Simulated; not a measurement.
## 1T-CdCl2 monolayer: dipole of the cell against applied field, fitted and tested on a withheld row

System: 1T-CdCl2 monolayer, 2 Cl and 1 Cd in the cell. Cell as run: a = 3.848, b = 3.848, c = 20.911 Å, angles 90.0, 90.0, 120.0°, 3 atoms. From the study “1T-CdCl2 monolayer in a perpendicular field”.

Method: plane-wave DFT, PBE-D3(BJ), built-in PAW; response to a field along the normal, atoms held. Semilocal functionals give gaps that are too small, and excitons are not included. The field series itself is without spin-orbit coupling.

Computed values, one withheld:

| applied field (V/Å) | dipole of the cell (e·Å) |
| --- | --- |
| -0.25 | -0.0709 |
| -0.03 | -0.0085 |
| 0 | 0.0000 |
| 0.03 | 0.0085 |
| 0.15 | 0.0426 |
| 0.25 | ? |

**Question.** What dipole of the cell should the row at applied field = 0.25 V/Å hold? Fit a suitable law to the other rows.

**Law.** In a weak field the induced dipole is proportional to the field, so the points should lie on a straight line whose intercept is the permanent dipole. In symbols, p = c0 + c1 F, with dipole of the cell in e·Å.

**Fit.** Least squares on 5 rows: the means are -0.02 for F and -0.00566 for the value; the sums about the means are Sxx = 0.0848 and Sxy = 0.024059. So c1 = Sxy/Sxx = 0.283715 and c0 = -0.00566 − c1 × (-0.02) = 1.4292e-5.

| applied field (V/Å) | computed | fit | computed − fit |
| --- | --- | --- | --- |
| -0.25 | -0.0709 | -0.07091 | 0.00001 |
| -0.03 | -0.0085 | -0.00850 | 0.00000 |
| 0 | 0.0000 | 0.00001 | -0.00001 |
| 0.03 | 0.0085 | 0.00853 | -0.00003 |
| 0.15 | 0.0426 | 0.04257 | 0.00003 |

The slope, 0.284 e Å²/V, is the response of the cell; times 14.40 eV Å it is a polarisability volume α of 4.09 Å³. Over the cell's area of 12.83 Å², 4πα/A = 4 Å, which in a slab model is d (1 − 1/ε).

**Prediction.** At applied field = 0.25 V/Å the law predicts 0.07094 e·Å. The computed value is 0.0709 e·Å, within one unit of its last digit of the prediction. The row lies beyond the fitted rows, so this is an extrapolation. The miss is of the size of the rounding of the printed values.

Measured cost of this study's runs, whether or not they are used above (PBE-D3(BJ), CdCl2, 3 atoms, k-mesh 12×12×1, cutoff 420 eV), all on 2 threads of Arm Neoverse V1, shared host:

| run | runs | wall time |
| --- | --- | --- |
| SCF, bands and DOS | 2 | 20 s each |
| SCF and bands | 4 | 12 s each |

[Hosts, paths, dates, database ids (printed as entryN), source tags and the programs' standing remarks are cut or masked in the printed files.]

[Maps of the electrostatic potential energy from the program leave out the sawtooth potential of an applied field or a dipole correction, so their vacuum need not be flat; planar profiles and work functions include it.]
